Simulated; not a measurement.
# H-terminated Si(111) with 3 oxygen atoms in back bonds of a 2×2 cell: bands and core levels, part 2 of 3

What would XPS and angle-resolved spectra of H-terminated Si(111) with 3 oxygen atoms in back bonds of a 2×2 cell look like?

DFT, PBE, plane-wave PAW, default files, scalar-relativistic.

So far: The starting structure; Bands by layer.

## 2. Bands by layer (continued)

A(k,E), total over k along the path and E. Zero: valence-band maximum.

Ten even steps from '_' (0.13 eV⁻¹) to '@' (4.86 eV⁻¹), each cell a mean:
```
::--==++++++++==**++====--======****==--::::::::::::--==--::
======**********##%%++========**%%**++====----::::::--++====
..::::--**##%%##++++##**++**##%%##++==--------------==--::..
....::::----++****####@@@@@@%%**==----::::::::::--====--....
==--::::----====++****++++++++++==------::::::::::--++----==
::::--::::::..::::--==++++++++==--------==--------==::::::::
......................::--::....::::::::::----==--::........
______________________......____......::::::::::::..________
________________________..__________________________________
____________________..--====::..____________________________
______..........::==++######**==--::::::..............______
..........::::==++++**++==++****======----::::::............
......::::::--========::....--========--------------::::....
::------==++======--..______..::--------==============----::
----====++++====--::....__......--==--::::::::::::--====----
++++++++======----::::::..::::::::----------------==++++++++
========------::::::::::::::::::::------====++++++======++==
::::::::::::::......................::::::........::::::::::
::::....::::::::::::::......::::::::::::::::............::::
....::--::::::::::..............::::::::::::..____..........
::::::......::::..................::::::::::::::::::::::::::
......::::....................__........::::::..............
```
Columns: k along the path (Å⁻¹) from 0 to 2.58; rows upwards: E (eV) from -7.15 to 5.63.

A(k,E), top over k along the path and E. Zero: valence-band maximum.

Ten even steps from '0' (0.03 eV⁻¹) to '9' (1.33 eV⁻¹), each cell a mean:
```
333445555544344455543322233433
443444456666666666543333333344
111233333455555543222222222211
011111223333333322211111121110
111111112222222221111111111111
111111111122222111111111111111
000000110001111000011111100000
000000000000000000000000000000
000000000000000000000000000000
000000000001111000000000000000
111111111233333221112222221111
221112222221112222221111111122
111112222221111222111111111111
122222222211111122222111112221
443344443221111233333221122344
555444555443334444444544555555
444544444567876555556899875444
333333333333333333333333333333
443333333444444443333333333344
333333333322222233332111112233
111112222222112222222111111111
111122221111111111221111111111
```
Columns: k along the path (Å⁻¹) from 0 to 2.58; rows upwards: E (eV) from -7.15 to 5.63.

A(k,E), middle over k along the path and E. Zero: valence-band maximum.

Ten even steps from '0' (0.08 eV⁻¹) to '9' (2.20 eV⁻¹), each cell a mean:
```
125444334422222245221222222321
335776556732223575443332223443
112479975464345875444444434421
112344677789999744432223355411
544344567887777653343222347555
334433233467677544344444453333
221112222123432233333344542222
000000000011111111234444311000
000000000000110000000011000000
000000000023542110000000000000
001111113467986443222221111100
111112345677568754443222211111
222223455552124555544444432222
334445545411001333345566555433
333455443210001133322222344333
334433232111111123222222234333
444322321000000012322222223444
322223200000000000231100111223
211122111100000011112211111112
112321111111111111112210011111
222111211111111111221233333222
001221110001110000112222211100
```
Columns: k along the path (Å⁻¹) from 0 to 2.58; rows upwards: E (eV) from -7.15 to 5.63.

A(k,E), bottom over k along the path and E. Zero: valence-band maximum.

Values in eV⁻¹, 12 rows by 16 columns, each cell a mean:
```
0.55 0.85 1.18 0.98 1.00 0.62 0.37 0.41 0.89 0.99 0.62 0.46 0.39 0.41 0.68 0.62
0.34 0.51 0.89 1.20 1.10 1.39 1.47 1.53 1.35 0.77 0.52 0.49 0.51 0.56 0.72 0.36
0.47 0.42 0.43 0.54 0.81 1.05 0.99 0.99 0.72 0.49 0.47 0.35 0.31 0.61 0.51 0.47
0.15 0.15 0.13 0.13 0.15 0.22 0.47 0.37 0.30 0.43 0.51 0.62 0.68 0.46 0.19 0.15
0.03 0.03 0.04 0.04 0.06 0.11 0.20 0.16 0.10 0.09 0.14 0.21 0.20 0.09 0.04 0.03
0.03 0.04 0.06 0.10 0.25 0.68 1.12 0.96 0.50 0.26 0.14 0.10 0.09 0.06 0.04 0.03
0.10 0.13 0.20 0.44 0.77 0.83 0.47 0.64 0.81 0.66 0.60 0.52 0.49 0.28 0.12 0.10
0.35 0.42 0.71 0.73 0.66 0.25 0.11 0.13 0.45 0.53 0.45 0.51 0.53 0.67 0.51 0.35
1.03 1.01 0.77 0.61 0.32 0.22 0.21 0.21 0.24 0.48 0.58 0.52 0.53 0.63 0.93 1.03
0.35 0.29 0.24 0.24 0.16 0.16 0.17 0.17 0.15 0.20 0.27 0.27 0.26 0.24 0.28 0.35
0.11 0.24 0.36 0.33 0.32 0.30 0.28 0.29 0.31 0.33 0.35 0.27 0.12 0.11 0.11 0.11
0.33 0.32 0.29 0.22 0.18 0.17 0.17 0.17 0.17 0.19 0.26 0.38 0.44 0.43 0.38 0.34
```
Columns: k along the path (Å⁻¹) from 0 to 2.58; rows upwards: E (eV) from -7.15 to 5.63.

Peaks of A(k,E) at the labelled points: for each region the eleven nearest the zero at most, each over 6 % of that point's highest, less those above the energy where the solved bands run out; weight and spread sum the levels within three half widths or 0.3 eV, so near peaks share levels. Peaks of the spectral function, the first 40 of 127 rows:

```csv
point,weight on,E (eV),A (1/eV),weight near the peak,rms spread of levels (eV)
K,total,-5.03,1.341,1.199,0.297
K,total,-4.25,2.474,2.707,0.288
K,total,-3.75,3.02,3.815,0.351
K,total,-3.41,2.955,3.467,0.305
K,total,-3.05,2.271,2.73,0.308
K,total,-2.39,1.68,1.881,0.335
K,total,-1.91,1.326,1.607,0.381
K,total,-1.35,1.056,1.147,0.356
K,total,1.87,1.185,0.817,0.152
K,total,2.87,3.159,2.096,0.091
K,total,4.77,2.946,2.621,0.245
K,top,-4.59,0.477,0.552,0.343
K,top,-4.27,0.464,0.633,0.358
K,top,-3.73,0.754,0.792,0.281
K,top,-3.41,0.814,0.99,0.319
K,top,-3.03,0.702,0.878,0.309
K,top,-1.83,0.278,0.319,0.34
K,top,-1.33,0.369,0.417,0.351
K,top,-0.93,0.343,0.417,0.285
K,top,1.87,0.165,0.102,0.137
K,top,2.87,0.421,0.27,0.08
K,top,4.79,0.644,0.761,0.292
K,middle,-4.25,1.414,1.131,0.235
K,middle,-3.79,0.854,1.42,0.368
K,middle,-3.39,0.898,1.018,0.319
K,middle,-3.01,0.971,1.028,0.306
K,middle,-2.37,0.975,1.106,0.323
K,middle,-1.91,0.793,1.018,0.382
K,middle,-1.35,0.588,0.627,0.325
K,middle,-0.69,0.389,0.249,0.171
K,middle,1.87,0.854,0.606,0.151
K,middle,2.87,1.871,1.254,0.095
K,middle,4.77,1.195,0.983,0.221
K,bottom,-6.49,0.76,0.469,0.021
K,bottom,-3.75,1.419,1.54,0.291
K,bottom,-3.45,1.254,1.445,0.246
K,bottom,-2.35,0.403,0.359,0.286
K,bottom,2.87,0.866,0.571,0.088
K,bottom,4.75,1.112,0.876,0.194
Γ,total,-3.23,1.41,0.928,0.23
```

The DOS has structure finer than the step of the table below, so its rows give means over 1 eV, whole bins alone (the curve runs from -22.6 to 5.17 eV). Peaks (eV: height): total -2.3: 22.0, -1.2: 22.1, 3.0: 24.8, 4.5: 31.7; Si 3p -2.3: 18.5, -1.2: 19.4, 3.0: 14.8, 4.5: 15.9; Si 3s -9.9: 5.76, -9.4: 8.22, -9.1: 10.4, -8.3: 8.46; O 2p -5.9: 2.82, -5.3: 4.20, -4.5: 3.85, -4.0: 7.52; H 1s -5.1: 1.49, -3.7: 3.23, -3.0: 2.11, -2.5: 1.75.

DOS against E, zero at the valence-band maximum; means over each step; values in states/eV/cell:

```csv
E (eV),total,Si 3p,Si 3s,O 2p,H 1s,O 2s
-22,0,0,0,0,0,0
-21,1.98,0.234,0.353,0.0351,0.00766,1.34
-20,3.91,0.661,0.192,0.0226,0.00127,3.00
-19,0.113,0.0191,0.00544,6.5e-4,3.4e-5,0.0867
-18,0,0,0,0,0,0
-17,0,0,0,0,0,0
-16,0,0,0,0,0,0
-15,0,0,0,0,0,0
-14,0,0,0,0,0,0
-13,0,0,0,0,0,0
-12,0.0977,0.00418,0.0833,0.00728,0.00228,0
-11,3.95,0.580,2.70,0.527,0.110,0.00719
-10,7.16,1.59,4.52,0.734,0.232,0.0389
-9,8.78,2.21,5.33,0.810,0.331,0.0401
-8,6.55,1.92,3.32,0.713,0.519,0.0208
-7,8.43,3.20,3.24,1.23,0.624,0.0432
-6,9.72,4.33,3.09,1.29,0.809,0.0732
-5,8.43,3.54,1.53,2.27,0.887,0.0722
-4,16.0,8.45,1.19,3.92,2.09,0.0721
-3,15.3,10.5,0.909,2.03,1.61,0.0261
-2,16.6,14.2,0.757,0.695,0.727,0.0183
-1,12.3,10.3,0.337,0.906,0.400,0.0543
0,2.71,2.33,0.0525,0.222,0.0148,0.0104
1,2.51,1.50,0.545,0.0749,0.0629,0.0267
2,9.74,5.55,2.26,0.206,0.315,0.0543
3,16.1,9.20,3.05,0.129,0.625,0.0603
4,21.4,11.8,2.61,0.103,1.12,0.0827
```

This run's widths, added to any smearing of the DOS itself: Gaussian 0.6 eV, Lorentzian 0.2 eV plus 0.03 an eV of depth. Table of intensity by binding energy, zero at the valence-band maximum; values in % of the maximum within 13 eV:

```csv
binding energy (eV),21.2 eV,100 eV,1486.7 eV,5414.7 eV
-1,1.19,1.46,1.44,0.880
0,7.51,10.9,9.13,3.97
1,26.1,34.3,31.1,13.8
2,29.5,34.4,41.3,21.2
3,67.1,63.7,43.6,24.6
4,96.8,97.9,48.8,29.8
5,55.0,58.7,45.8,35.4
6,39.7,44.8,63.0,56.6
7,32.6,37.5,63.8,59.4
8,21.7,25.2,61.0,59.3
9,22.2,29.0,91.8,92.6
10,19.7,26.6,79.7,79.7
11,10.7,15.8,45.8,45.6
12,-,3.28,9.77,9.57
13,-,1.43,3.52,3.22
14,-,1.08,2.43,2.04
15,-,1.05,2.24,1.70
16,-,1.27,2.63,1.80
17,-,1.96,3.98,2.51
18,-,4.29,8.68,5.15
19,-,20.4,41.0,23.6
20,-,46.8,94.8,54.6
21,-,24.5,51.0,30.3
22,-,5.01,10.3,6.16
```

Maxima picked by a test of local sharpness, so broad peaks and shoulders can be missing; peaks within 0.45 eV of a curve's cut are left out. Valence peaks, by row:

```csv
photon energy (eV),binding energy (eV),height (% of the maximum within 13 eV),main shell,its share (%)
21.2,9.301,24.07,O 2p,69.73
21.2,7.301,34.39,O 2p,71.62
21.2,5.251,56.3,O 2p,74.12
21.2,3.851,100,O 2p,71.79
21.2,1.151,26.09,O 2p,59.55
100,19.75,52.51,O 2s,95.03
100,9.351,32.23,O 2p,60.29
100,7.301,39.97,O 2p,71.17
100,5.301,61.35,O 2p,78.55
100,3.851,100,O 2p,82.89
100,0.8006,35.37,O 2p,56
1487,19.75,105.9,O 2s,94.85
1487,9.301,100,Si 3s,91.36
1487,7.351,66.66,Si 3s,84.8
1487,6.351,65.63,Si 3s,79.58
1487,3.701,51.08,Si 3s,42.99
1487,2.351,44.36,Si 3p,59.56
5415,19.75,60.72,O 2s,93.14
5415,9.301,100,Si 3s,97.27
5415,7.301,61.69,Si 3s,95.37
5415,6.401,60.8,Si 3s,93.67
5415,3.701,30.37,Si 3s,75.34
```

From the valence-band maximum. Table of planar mean, electrostatic potential by z:

```csv
z (Å),"planar mean, electrostatic potential (eV)"
0.0,4.93
0.5,4.88
1.0,4.83
1.5,4.78
2.0,4.77
2.5,4.77
3.0,4.77
3.5,4.77
4.0,4.77
4.5,4.77
5.0,4.77
5.5,4.74
6.0,4.63
6.5,4.12
7.0,2.22
7.5,1.91
8.0,-3.93
8.5,-9.63
9.0,-10.9
9.5,-6.76
10.0,0.0887
10.5,2.16
11.0,-1.74
11.5,-8.29
12.0,-11.1
12.5,-8.36
13.0,-1.99
13.5,2.06
14.0,0.111
14.5,-6.43
15.0,-10.8
15.5,-7.75
16.0,-3.97
16.5,-1.79
17.0,0.253
17.5,3.11
18.0,4.43
18.5,4.47
19.0,4.91
19.5,5.00
20.0,5.01
20.5,5.02
21.0,5.02
21.5,5.02
22.0,5.02
22.5,5.02
23.0,5.02
23.5,5.02
24.0,5.00
24.5,4.95
```

The intensity has structure finer than the step of the table below, so its rows give means over 2 eV, whole bins alone (the curve runs from -22.6 to 1.47 eV). Peaks (eV: height): Si K-beta -2.2: 99.9; Si K-beta, E along x -2.1: 101; Si K-beta, E along y -2.1: 101; Si K-beta, E along z -2.4: 104; Si L2,3 -9.1: 99.6, -8.3: 67.7, -7.2: 56.8, -6.4: 56.6.

Shapes are the site's partial DOS without matrix elements, which overweights lines from ligand s bands. Intensity against emission energy less the core level's binding energy, zero at the valence-band maximum; means over each step; 7 of 9 lines; values in % of the unpolarised maximum:

```csv
emission energy less the core level's binding energy (eV),Si K-beta,"Si K-beta, E along x","Si K-beta, E along y","Si K-beta, E along z","Si L2,3",O K,"O K, E along x"
-20,2.41,2.20,2.20,2.84,3.11,0.531,0.518
-18,0.705,0.695,0.695,0.725,0.441,0.181,0.162
-16,0.481,0.477,0.477,0.489,0.410,0.224,0.207
-14,0.718,0.724,0.724,0.707,0.855,0.425,0.386
-12,2.29,2.35,2.35,2.16,10.8,2.82,2.50
-10,11.9,12.9,12.9,10.0,69.1,16.8,14.2
-8,17.4,18.6,18.6,15.0,53.9,19.5,15.4
-6,30.0,25.6,25.6,38.8,42.2,34.8,37.6
-4,56.5,52.8,52.8,63.8,18.7,66.3,66.9
-2,85.9,87.6,87.6,82.5,10.6,21.4,25.8
0,29.7,33.8,33.8,21.4,2.02,9.01,12.9
```

Table of broadened DOS, unweighted empty DOS by E, zero at the valence-band maximum; read off at these points:

```csv
E (eV),"broadened DOS, unweighted empty DOS (states/eV/cell)"
-0.93,0
-0.83,0
-0.63,0
-0.53,0
-0.33,0
-0.23,0
-0.03,9.7e-5
0.07,4.5e-4
0.27,0.00637
0.37,0.0201
0.57,0.141
0.67,0.316
0.87,1.15
0.97,1.88
1.17,3.74
1.27,4.66
1.47,6.03
1.57,6.55
1.77,7.72
1.87,8.50
2.07,10.3
2.17,11.2
2.37,12.3
2.47,12.8
2.67,14.4
2.77,15.7
2.97,17.6
3.07,17.9
3.27,17.5
3.37,17.4
3.57,17.6
3.67,18.0
3.87,19.1
3.97,20.1
4.17,22.8
4.27,24.2
4.47,25.5
4.57,25.3
```

Recipe: projected DOS times atomic cross section and asymmetry factor (linear light, 30° from the polarisation), occupied states only, Fermi edge at 77 K, a Lorentzian width of 0.2 eV growing by 0.03 eV per eV of binding energy, and a resolution of 0.6 eV. Each atom is damped by exp[−depth/(λ cos θ)], θ = 60° from the normal, λ from the universal curve. Curves are cut 10 eV under the photon energy, above any shell that the free atom's threshold puts out of reach, or at the lower edge of the window: 11.2 eV at 21.2 eV, 22.7 eV at 100 eV, 22.7 eV at 1486.7 eV and 22.7 eV at 5414.7 eV. Matrix elements of the solid and inelastic losses aren't modelled, nor non-dipole terms, which matter above 3 keV.

Share of each shell in the spectrum's area (%), by photon energy:

```csv
shell,21.2 eV,100 eV,1486.7 eV,5414.7 eV
H 1s,22.6,1.3,0.1,0.0
O 2s,0.0,19.3,26.7,19.5
O 2p,67.8,57.4,3.3,0.6
Si 3s,3.5,7.7,54.8,75.0
Si 3p,6.2,14.3,15.1,4.9
```

Cross sections used, in Mb an electron:

```csv
shell,21.2 eV,100 eV,1486.7 eV,5414.7 eV
H 1s,1.9,0.019,3.0e-6,3.7e-8
O 2s,-,0.26,9.4e-4,2.4e-5
O 2p,2.7,0.29,6.3e-5,4.6e-7
Si 3s,0.13,0.076,5.3e-4,2.1e-5
Si 3p,0.15,0.070,8.8e-5,1.1e-6
```

Regions along c: top from 15.1 to 22.4 Å, middle from 9.7 to 15.1 Å, bottom from 3.0 to 9.7 Å. The top region's edge passes close to a layer, so the weights are only a guide.

The largest force component on a free atom is 0.017 eV/Å, so the atoms are at rest for these settings too.

Cost of the run (SCF, states at listed k-points, fields at the nuclei and DOS, PBE, Si24H8O3, 35 atoms, k-mesh 3×3×1, cutoff 420 eV): 2.7 min of wall time on 4 threads of Intel Xeon at 2.80GHz (Skylake/Cascade Lake), shared host.

[end of part 2 of 3]

[Logs are printed without paths, hosts, clocks, repeated set-up lines and the standing remarks that a program may print on its own settings, such as how far it seeks lower states.]

[Hosts, paths, dates, database ids (printed as entryN), source tags and the programs' standing remarks are cut or masked in the printed files.]

[Maps of the electrostatic potential energy from the program leave out the sawtooth potential of an applied field or a dipole correction, so their vacuum need not be flat; work functions include it.]
